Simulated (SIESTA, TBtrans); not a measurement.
# Transport through 21 atomic layers of GaAs(001), As-terminated, between Pd(100) leads (relaxed at zero bias, lead layers held), part 2 of 3

Aim: how much does the transmission of 21 atomic layers of GaAs(001), As-terminated, between Pd(100) leads (relaxed at zero bias, lead layers held) hang on the level of theory, and what does each level cost? The current runs along the third cell vector; the first and last atoms are layers of the leads.

SIESTA 5.4.2 and TBtrans 5.4.2; PBE, numerical atomic orbitals (DZP), PseudoDojo norm-conserving files converted to PSML; other levels are named step by step (the session's first sound run).

So far. Step 2 (Relaxation with the leads held): The path lists 4 of the run's 5 geometries; the energy of the last one is missing from the table. From the first geometry to the last the energy changes by -0.521 eV. Step 3 (Bulk run of the lead): SIESTA lists orbital radii in bohr. The longest on the lead's atoms, 7.50 bohr, is 3.97 Å, so two such orbitals overlap up to 7.94 Å; the nearest atoms of layers two apart are 10.05 Å apart.

In doubt: a PseudoDojo file used here is known to give poor structures and forces, which bears on pressures, cells, forces and phonons.

## 4. Self-consistent junction, 0 V, case PBE, DZP, periodic

This step: PBE, numerical atomic orbitals (DZP), PseudoDojo norm-conserving files converted to PSML; periodic run of the junction (SIESTA 5.4.2).

System of this step: 21 atomic layers of GaAs(001), As-terminated, between Pd(100) leads as built, then relaxed. The cell holds 47 atoms: 26 Pd, 11 As and 10 Ga. Its edges and angles: a = 3.940 Å, b = 3.940 Å, c = 56.766 Å, α = 90.0°, β = 90.0°, γ = 90.0°. Regions: left electrode layer, 8 atoms (8 Pd); scattering region, 31 atoms (10 Pd, 11 As and 10 Ga); right electrode layer, 8 atoms (8 Pd). The structure's axis is c.

The junction runs as a periodic cell, and its Hamiltonian is saved for the transmission.

DEV.fdf

```
SystemLabel DEV
NumberOfAtoms 47
NumberOfSpecies 3
%block ChemicalSpeciesLabel
  1 46 Pd
  2 33 As
  3 31 Ga
%endblock ChemicalSpeciesLabel
LatticeConstant 1.0 Ang
%block LatticeVectors
  3.940000 0.000000 0.000000
  0.000000 3.940000 0.000000
  0.000000 0.000000 56.765738
%endblock LatticeVectors
AtomicCoordinatesFormat Ang
%block AtomicCoordinatesAndAtomicSpecies
  0.000000 0.000000 0.985000 1
  1.970000 1.970000 0.985000 1
  1.970000 0.000000 2.955000 1
  0.000000 1.970000 2.955000 1
  0.000000 0.000000 4.925000 1
  1.970000 1.970000 4.925000 1
  1.970000 0.000000 6.895000 1
  0.000000 1.970000 6.895000 1
  -0.000000 0.000000 8.896753 1
  1.970000 1.970000 8.860155 1
  1.970000 0.000000 10.811576 1
  -0.000000 1.970000 10.937713 1
  0.000000 -0.000000 12.461007 2
  1.970000 -0.000000 14.132639 3
  1.970000 1.970000 15.593134 2
  0.000000 1.970000 17.076724 3
  0.000000 0.000000 18.533410 2
  1.970000 0.000000 20.014686 3
  1.970000 1.970000 21.486361 2
  0.000000 1.970000 22.968205 3
  0.000000 -0.000000 24.445376 2
  1.970000 0.000000 25.921609 3
  1.970000 1.970000 27.396871 2
  0.000000 1.970000 28.873481 3
  -0.000000 -0.000000 30.350830 2
  1.970000 0.000000 31.828564 3
  1.970000 1.970000 33.311312 2
  -0.000000 1.970000 34.781287 3
  0.000000 0.000000 36.260464 2
  1.970000 0.000000 37.717843 3
  1.970000 1.970000 39.201015 2
  -0.000000 1.970000 40.662991 3
  -0.000000 0.000000 42.334925 2
  1.970000 0.000000 43.858259 1
  0.000000 1.970000 43.984972 1
  0.000000 0.000000 45.900433 1
  1.970000 1.970000 45.937253 1
  1.970000 -0.000000 47.910929 1
  0.000000 1.970000 47.896348 1
  0.000000 0.000000 49.870738 1
  1.970000 1.970000 49.870738 1
  1.970000 0.000000 51.840738 1
  0.000000 1.970000 51.840738 1
  0.000000 0.000000 53.810738 1
  1.970000 1.970000 53.810738 1
  1.970000 0.000000 55.780738 1
  0.000000 1.970000 55.780738 1
%endblock AtomicCoordinatesAndAtomicSpecies
XC.Functional GGA
XC.Authors PBE
PAO.BasisSize DZP
PAO.EnergyShift 0.01 Ry
PAO.SplitNorm 0.15
Mesh.Cutoff 300 Ry
ElectronicTemperature 300 K
Spin non-polarized
MaxSCFIterations 200
SCF.MustConverge true
SCF.DM.Tolerance 0.0001
SCF.H.Tolerance 0.001 eV
SCF.Mixer.Method Pulay
SCF.Mixer.Weight 0.05
SCF.Mixer.History 10
WriteMullikenPop 1
%block kgrid.MonkhorstPack
  6 0 0 0.0
  0 6 0 0.0
  0 0 2 0.0
%endblock kgrid.MonkhorstPack
%block TS.Elecs
  Left
  Right
%endblock TS.Elecs
%block TS.Elec.Left
  HS ELEC.TSHS
  DM-init bulk
  chemical-potential Left
  semi-inf-direction -A3
  electrode-position 1
  bulk true
  Eta 0.0001 eV
  Out-of-core true
  tbt.Out-of-core false
%endblock TS.Elec.Left
%block TS.Elec.Right
  HS ELEC.TSHS
  DM-init bulk
  chemical-potential Right
  semi-inf-direction +A3
  electrode-position end -1
  bulk true
  Eta 0.0001 eV
  Out-of-core true
  tbt.Out-of-core false
%endblock TS.Elec.Right
%block TS.ChemPots
  Left
  Right
%endblock TS.ChemPots
%block TS.ChemPot.Left
  mu V/2
  contour.eq
    begin
      C-Left
      T-Left
    end
%endblock TS.ChemPot.Left
%block TS.Contour.C-Left
  part circle
  from -110.0 eV + V/2 to -10 kT + V/2
  points 40
  method g-legendre
%endblock TS.Contour.C-Left
%block TS.Contour.T-Left
  part tail
  from prev to inf
  points 10
  method g-fermi
%endblock TS.Contour.T-Left
%block TS.ChemPot.Right
  mu -V/2
  contour.eq
    begin
      C-Right
      T-Right
    end
%endblock TS.ChemPot.Right
%block TS.Contour.C-Right
  part circle
  from -110.0 eV - V/2 to -10 kT - V/2
  points 40
  method g-legendre
%endblock TS.Contour.C-Right
%block TS.Contour.T-Right
  part tail
  from prev to inf
  points 10
  method g-fermi
%endblock TS.Contour.T-Right
TS.Elecs.Neglect.Principal true
TS.Contours.Eq.Pole 2.5 eV
%block TS.Contours.nEq
  neq
%endblock TS.Contours.nEq
%block TS.Contour.nEq.neq
  part line
  from -|V|/2 - 5 kT to |V|/2 + 5 kT
  delta 0.02 eV
  method mid-rule
%endblock TS.Contour.nEq.neq
Diag.ParallelOverK true
SaveElectrostaticPotential true
DM.UseSaveDM true
SolutionMethod diagon
TS.HS.Save true
```

Started as:

```
> OMP_NUM_THREADS=1 mpirun -n 4 siesta DEV.fdf > periodic.scf0.out
```

Output:

```text
[set-up: chosen lines alone; mixer, timer, moment and ruler lines and repeats of a warning are left out throughout]
                           *  WELCOME TO SIESTA  *
reinit: Reading from file DEV.fdf
reinit: System Label: DEV
Semicore shell(s) with  8 electrons included in the valence for Pd
Semicore shell(s) with 10 electrons included in the valence for As
Semicore shell(s) with 10 electrons included in the valence for Ga
# WARNING: This information might be incomplete!
siesta: System type = bulk
initatomlists: Number of atoms, orbitals, and projectors:     47   872   846
redata: Spin configuration                          = none
redata: Mesh Cutoff                                 =   300.0000 Ry
redata: Max. number of SCF Iter                     =      200
Total number of electrons:   763.000000
siesta: k-grid: Number of k-points = 46
Attempting to read DM from file... Failed...
InitMesh: MESH = 48 x 48 x 600 = 1382400
InitMesh: Mesh cutoff (required, used) =   300.000   308.768 Ry
[...]
iscf     Eharris(eV)        E_KS(eV)     FreeEng(eV)     dDmax    Ef(eV) dHmax(eV)
   scf:    1  -146557.583417  -147802.358010  -147802.468861  1.020642 -4.758093204.400260
   scf:    2  1230495.685273   301171.758748   301171.670297  5.274208  0.577614**********
   scf:    3  -138696.430264  -148213.914150  -148214.035572  5.276913 -4.381437 98.097449
   scf:    4  -147677.453682  -148198.658119  -148198.779190  0.250127 -4.491953 69.182007
   scf:    5  -148099.926362  -148285.212767  -148285.363043  0.153865 -4.542363 84.742682
   scf:    6  -148276.920402  -148300.543070  -148300.692885  0.035674 -4.544447 72.078849
   scf:    7  -148372.679741  -148344.033721  -148344.196308  0.067318 -4.518989 42.932981
   scf:    8  -148343.320129  -148347.705913  -148347.868223  0.037694 -4.513414 40.809383
   scf:    9  -148361.512251  -148357.483925  -148357.649848  0.065306 -4.494374 30.224223
   scf:   10  -148376.116529  -148369.557444  -148369.724835  0.045402 -4.472998 12.673923
   scf:   11  -148368.381475  -148371.174999  -148371.337790  0.061348 -4.483355  9.268351
   scf:   12  -148371.436427  -148372.668437  -148372.836384  0.034908 -4.479974  5.667521
   scf:   13  -148372.771587  -148373.000038  -148373.170417  0.041497 -4.489638  3.079061
   scf:   14  -148373.170400  -148373.265692  -148373.435637  0.022014 -4.487945  2.017483
   scf:   15  -148373.234313  -148373.314319  -148373.485371  0.010780 -4.485762  1.253138
   scf:   16  -148373.352970  -148373.336734  -148373.507665  0.003448 -4.483414  1.013134
   scf:   17  -148373.348774  -148373.358993  -148373.529739  0.005162 -4.481312  1.100925
   scf:   18  -148373.371246  -148373.377493  -148373.548632  0.006358 -4.479549  0.562015
   scf:   19  -148373.372072  -148373.381081  -148373.552174  0.004353 -4.479604  0.364309
   scf:   20  -148373.383260  -148373.386797  -148373.557915  0.004314 -4.478817  0.390312
   scf:   21  -148373.387576  -148373.389444  -148373.561239  0.008927 -4.481798  0.223900
   scf:   22  -148373.391054  -148373.390669  -148373.562577  0.001423 -4.484035  0.251755
   scf:   23  -148373.392961  -148373.392527  -148373.564545  0.001068 -4.486515  0.137123
   scf:   24  -148373.393566  -148373.393204  -148373.565292  0.001104 -4.488715  0.153848
   scf:   25  -148373.394316  -148373.393986  -148373.566074  0.001161 -4.490305  0.088909
   scf:   26  -148373.393437  -148373.393909  -148373.566047  0.000509 -4.490459  0.087825
   scf:   27  -148373.394006  -148373.394102  -148373.566252  0.000627 -4.491220  0.049321
   scf:   28  -148373.394090  -148373.394119  -148373.566291  0.000338 -4.491144  0.021197
   scf:   29  -148373.394095  -148373.394123  -148373.566299  0.000183 -4.491109  0.038199
   scf:   30  -148373.394139  -148373.394145  -148373.566349  0.000558 -4.490605  0.012749
   scf:   31  -148373.394057  -148373.394112  -148373.566324  0.000100 -4.490560  0.035621
   scf:   32  -148373.394134  -148373.394131  -148373.566347  0.000116 -4.490462  0.024673
   scf:   33  -148373.394147  -148373.394142  -148373.566354  0.000076 -4.490353  0.009869
   scf:   34  -148373.394144  -148373.394144  -148373.566358  0.000196 -4.489999  0.011117
   scf:   35  -148373.394134  -148373.394139  -148373.566359  0.000066 -4.489909  0.009796
   scf:   36  -148373.394108  -148373.394125  -148373.566358  0.000178 -4.489763  0.013079
   scf:   37  -148373.394122  -148373.394124  -148373.566360  0.000034 -4.489802  0.007061
   scf:   38  -148373.394112  -148373.394118  -148373.566362  0.000069 -4.489705  0.002941
   scf:   39  -148373.394110  -148373.394114  -148373.566362  0.000025 -4.489669  0.003533
   scf:   40  -148373.394103  -148373.394108  -148373.566363  0.000051 -4.489562  0.003865
   scf:   41  -148373.394108  -148373.394108  -148373.566363  0.000018 -4.489541  0.000817
SCF Convergence by DM+H criterion
max |DM_out - DM_in|         :     0.0000180652
max |H_out - H_in|      (eV) :     0.0008170307
SCF cycle converged after 41 iterations
[...]
siesta: E_KS(eV) =          -148373.3941
[...]
Max    0.388545    constrained
[...]
siesta: Final energy (eV):
siesta:  Band Struct. =  -22109.742510
siesta:       Kinetic =   72042.630158
siesta:       Hartree =  458620.064146
siesta:         Edftu =       0.000000
siesta:       Eso     =       0.000000
siesta:    Ext. field =       0.000000
siesta:         Exch. =  -26269.245298
siesta:         Corr. =   -1510.904969
siesta:     Bulk bias =       0.000000
siesta:   Exch.-corr. =  -27780.150268
siesta:  Ion-electron = -990535.809742
siesta:       Ion-ion =  339279.871598
siesta:       Ekinion =       0.000000
siesta: D3 dispersion =       0.000000
siesta:         Total = -148373.394108
siesta:         Fermi =      -4.489541
[...]
WARNING: BASIS_ENTHALPY and BASIS_HARRIS_ENTHALPY files are deprecated. They will be removed in future releases.
[...]
Job completed
Job completed
```

Elapsed: 24 min, on 4 MPI ranks of Arm Neoverse V1, shared host; peak memory 2.2 GiB.

This step gave:

```yaml
free_energy: -148373.5664 eV
fermi_energy: -4.490 eV
orbitals: 872
lead_step: 0.01359 eV
```

This run is periodic; the leads' self-energies come in only at the next step. Counted from each run's Fermi level, the end layer's on-site energies lie 0.014 eV from those of the bulk electrode, a small step on average. The largest force on an atom between the electrode layers is 0.39 eV/Å.

## 5. Transmission at zero bias, case PBE, DZP, periodic

This step: PBE, numerical atomic orbitals (DZP), PseudoDojo norm-conserving files converted to PSML; Hamiltonian of the periodic cell between leads' self-energies (TBtrans 5.4.2).

With the Hamiltonian fixed, the transmission follows on an energy grid along the real axis; no further self-consistency is needed.

TBT.fdf

```
TS.Voltage 0 eV
TBT.HS DEV.TSHS
%block TBT.k
  8 0 0 0.0
  0 8 0 0.0
  0 0 1 0.0
%endblock TBT.k
%block TBT.Contour.line
  from -1.02 eV to 1.02 eV
  delta 0.04 eV
  method mid-rule
%endblock TBT.Contour.line
TBT.T.Bulk true
TBT.DOS.Gf true
TBT.T.Eig 3
TBT.Elecs.Eta 0.0001 eV
%include DEV.fdf
```

Started as:

```
> OMP_NUM_THREADS=1 mpirun -n 4 tbtrans TBT.fdf > periodic.tbt0.out
```

Output:

```text
[set-up: chosen lines alone; mixer, timer, moment and ruler lines and repeats of a warning are left out throughout]
                           *  WELCOME TO TBtrans  *
reinit: Reading from file TBT.fdf
reinit: System Label: DEV
tbt: Number of transport k-points = 34
tbt: Electronic temperature (reference)             =  300.0000 K
tbt: No applied bias
tbt:           >> Electrodes <<
tbt: >> Left
tbt:   Chemical shift                               =    0.000000 eV
tbt:   Electronic temperature                       =  300.000000 K
tbt:   Electrode self-energy imaginary Eta          =  0.1000E-03 eV
tbt: >> Right
tbt:   Chemical shift                               =    0.000000 eV
tbt:   Electronic temperature                       =  300.000000 K
tbt:   Electrode self-energy imaginary Eta          =  0.1000E-03 eV
ts:              >> TBtrans contour <<
 Left principal cell is perfect!
 Right principal cell is perfect!
Region (31): [A]-device
  [ 9 -- 39 ]
  [ 1 -- 8 ]
  [ 9 -- 14 ]
  [ 40 -- 47 ]
  [ 33 -- 39 ]
Region (5): [TRI] device region
tbt: [memory] sum of electrode and sparse: 21.016 MB
tbt: Estimated file size of DEV.TBT.nc: 5.817 MB
[...]
Currents (ensure entire Fermi function window):
Left -> Right, V [V] / I [A]:  0.00000     V /  0.00000     A
Left -> Right, V [V] / P [W]:  0.00000     V /  0.00000     W
```

It took 3.1 min on 4 MPI ranks; peak memory 0.27 GiB.

Numbers from this step:

```yaml
transmission_at_the_fermi_level: 0.006082
open_channels_of_the_lead: 3.509
conductance: 0.006290 G₀
conductance_per_area: 3.14e12 S/m²
```

One spin. Table of transmission by energy, zero at the Fermi level:

```tsv
energy (eV)	transmission
-1.000	0.155
-0.960	0.104
-0.880	0.0334
-0.840	0.0375
-0.800	0.0949
-0.720	0.0198
-0.680	0.0148
-0.640	0.0127
-0.560	0.0116
-0.520	0.0157
-0.480	0.0289
-0.440	0.0100
-0.400	0.00786
-0.360	0.00742
-0.280	0.00704
-0.240	0.00701
-0.200	0.00710
-0.120	0.00708
-0.080	0.00714
-0.040	0.00707
0.000	0.00608
0.040	0.00590
0.080	0.00536
0.120	0.00520
0.200	0.00571
0.240	0.00623
0.280	0.00693
0.360	0.00912
0.400	0.0107
0.440	0.0128
0.520	0.0189
0.560	0.0232
0.640	0.0371
0.680	0.0481
0.720	0.0618
0.800	0.0985
0.840	0.124
0.880	0.146
0.960	0.173
1.000	0.179
```

At the mean Fermi level; k in fractions of b1, b2. Transmission by k:

```tsv
k1	k2	weight	t
-0.375	0	0.03125	0.002187
-0.25	0	0.03125	0.003751
-0.125	0	0.03125	0.0083
0	0	0.01562	0.3241
0.5	0	0.01562	0.003398
-0.375	0.125	0.03125	2.71e-5
-0.25	0.125	0.03125	9.35e-5
-0.125	0.125	0.03125	1.19e-4
0	0.125	0.03125	0.007993
0.125	0.125	0.03125	1.19e-4
0.25	0.125	0.03125	9.35e-5
0.375	0.125	0.03125	2.71e-5
0.5	0.125	0.03125	6.43e-6
-0.375	0.25	0.03125	6.65e-9
-0.25	0.25	0.03125	2.27e-6
-0.125	0.25	0.03125	9.42e-5
0	0.25	0.03125	0.00407
0.125	0.25	0.03125	9.42e-5
0.25	0.25	0.03125	2.27e-6
0.375	0.25	0.03125	6.65e-9
0.5	0.25	0.03125	1.62e-15
-0.375	0.375	0.03125	6.58e-6
-0.25	0.375	0.03125	7.43e-9
-0.125	0.375	0.03125	2.78e-5
0	0.375	0.03125	0.002143
0.125	0.375	0.03125	2.78e-5
0.25	0.375	0.03125	7.43e-9
0.375	0.375	0.03125	6.58e-6
0.5	0.375	0.03125	1.33e-9
-0.375	0.5	0.03125	3.17e-9
-0.25	0.5	0.03125	2.48e-15
-0.125	0.5	0.03125	6.30e-6
0	0.5	0.01562	0.003318
0.5	0.5	0.01562	2.66e-8
```

Mulliken DOS an atom, one spin over height of the atomic layer and energy from the Fermi level.

Ten even steps from '_' (0.00 states/eV) to '@' (1.67 states/eV), each cell a mean:
```
..__________________________________________________
......______________________________________....____
..__________________________________________________
..__________________________________________________
..__________________________________________________
..____________________________________________..____
......______________________________________......__
::..__________________________________________......
::..__________________________________________......
++..__________________________________________..----
==..__________________________________________..--**
**--__________________________________________--++%%
%%--..________________________________________--**@@
@@==....__________________________________..__==##@@
@@==__..______________________________________==**##
@@==__..__________________________________..__==**++
%%--__________________________________________==####
%%--__________________________________________--**++
##--__________________________________________--++==
@@==__________________________________________==**++
@@==__________________________________________==**++
%%--__________________________________________--++++
```
Columns: height of the atomic layer (Å) from 8.88 to 47.9 (not evenly spaced); rows upwards: energy from the Fermi level (eV) from -1 to 1.

One spin. Table of open channels of the lead by energy, zero at the Fermi level:

```tsv
energy (eV)	open channels of the lead
-1.000	4.49
-0.920	4.56
-0.800	4.25
-0.720	4.62
-0.600	4.56
-0.520	4.37
-0.440	4.50
-0.320	4.68
-0.240	4.62
-0.160	4.93
-0.040	3.68
0.000	3.51
0.040	3.01
0.160	1.64
0.240	1.83
0.320	1.33
0.440	1.27
0.520	1.27
0.600	1.27
0.720	1.27
0.800	1.27
0.920	1.27
1.000	1.51
```

One spin; device region. Density of states, device against energy, zero at the Fermi level; read off at these points:

energy (eV), density of states, device (states/eV) and a bar from the least value:
```
   -1.000       11.2 #######################
   -0.960       10.2 #####################
   -0.880       10.2 #####################
   -0.840       13.9 ##############################
   -0.800       11.0 #######################
   -0.720        9.5 ###################
   -0.680        9.4 ###################
   -0.640        9.5 ###################
   -0.560       11.2 #######################
   -0.520       13.4 #############################
   -0.440       11.2 #######################
   -0.400       11.2 #######################
   -0.360       10.7 ######################
   -0.280       12.9 ############################
   -0.240       12.6 ###########################
   -0.200       12.6 ###########################
   -0.120       10.8 ######################
   -0.080       11.8 #########################
   -0.040        9.4 ###################
    0.000        7.6 ##############
    0.040        7.5 ##############
    0.080        5.9 ##########
    0.120        7.5 ##############
    0.200        3.1 ###
    0.240        3.5 ####
    0.280        3.0 ###
    0.360        3.0 ###
    0.400        3.0 ###
    0.440        3.6 ####
    0.520        2.3 #
    0.560        2.0 #
    0.640        1.8 
    0.680        1.7 
    0.720        1.7 
    0.800        2.0 #
    0.840        5.3 #########
    0.880        2.0 #
    0.960        2.2 #
    1.000        3.7 #####
```

The eigenchannel transmission by energy, zero at the Fermi level:

```tsv
energy (eV)	channel 1	channel 2	channel 3
-1.000	0.122	0.0289	0.00399
-0.920	0.0343	0.00952	0.00309
-0.800	0.0657	0.0167	0.0124
-0.720	0.0157	0.00258	0.00146
-0.600	0.0102	0.00105	4.3e-4
-0.520	0.0138	0.00120	7.5e-4
-0.440	0.00781	0.00129	9.4e-4
-0.320	0.00711	6.8e-5	1.5e-5
-0.240	0.00695	5.4e-5	3.2e-6
-0.160	0.00699	5.7e-5	1.1e-6
-0.040	0.00700	7.1e-5	3.1e-7
0.000	0.00600	7.9e-5	2.1e-7
0.040	0.00580	9.8e-5	1.5e-7
0.160	0.00521	1.6e-4	4.8e-8
0.240	0.00598	2.4e-4	1.3e-8
0.320	0.00749	3.9e-4	1.3e-11
0.440	0.0120	8.4e-4	3.5e-13
0.520	0.0174	0.00152	3.7e-13
0.600	0.0261	0.00297	0
0.720	0.0516	0.0101	0
0.800	0.0728	0.0258	0
0.920	0.103	0.0598	5.4e-14
1.000	0.113	0.0669	5.6e-8
```

The conductance is 0.00629 G0. The largest eigenchannels at the Fermi level pass 0.0060 and 7.9e-5 (means over the transverse mesh). A single transverse k-point gives 83 % of T at the Fermi level, so the value hangs on the mesh. By hand: With G0 = 2e²/h = 77.48 µS, G = 0.00629 × 77.48 µS = 0.487 µS, a resistance of 2.05 MΩ a cell. Per area that is a resistance of 0.319 Ω µm². The largest transmission lies at normal incidence, 0.32.

(Part 2 of 3 ends here.)

[Logs are printed without paths, hosts, clocks, repeated set-up lines and the standing remarks that a program may print on its own settings, such as how far it seeks lower states.]

[Hosts, paths, dates, database ids (printed as entryN), source tags and the programs' standing remarks are cut or masked in the printed files.]

[The hand estimate by Mott's formula is printed only where it lies within 25 % of the full integral.]
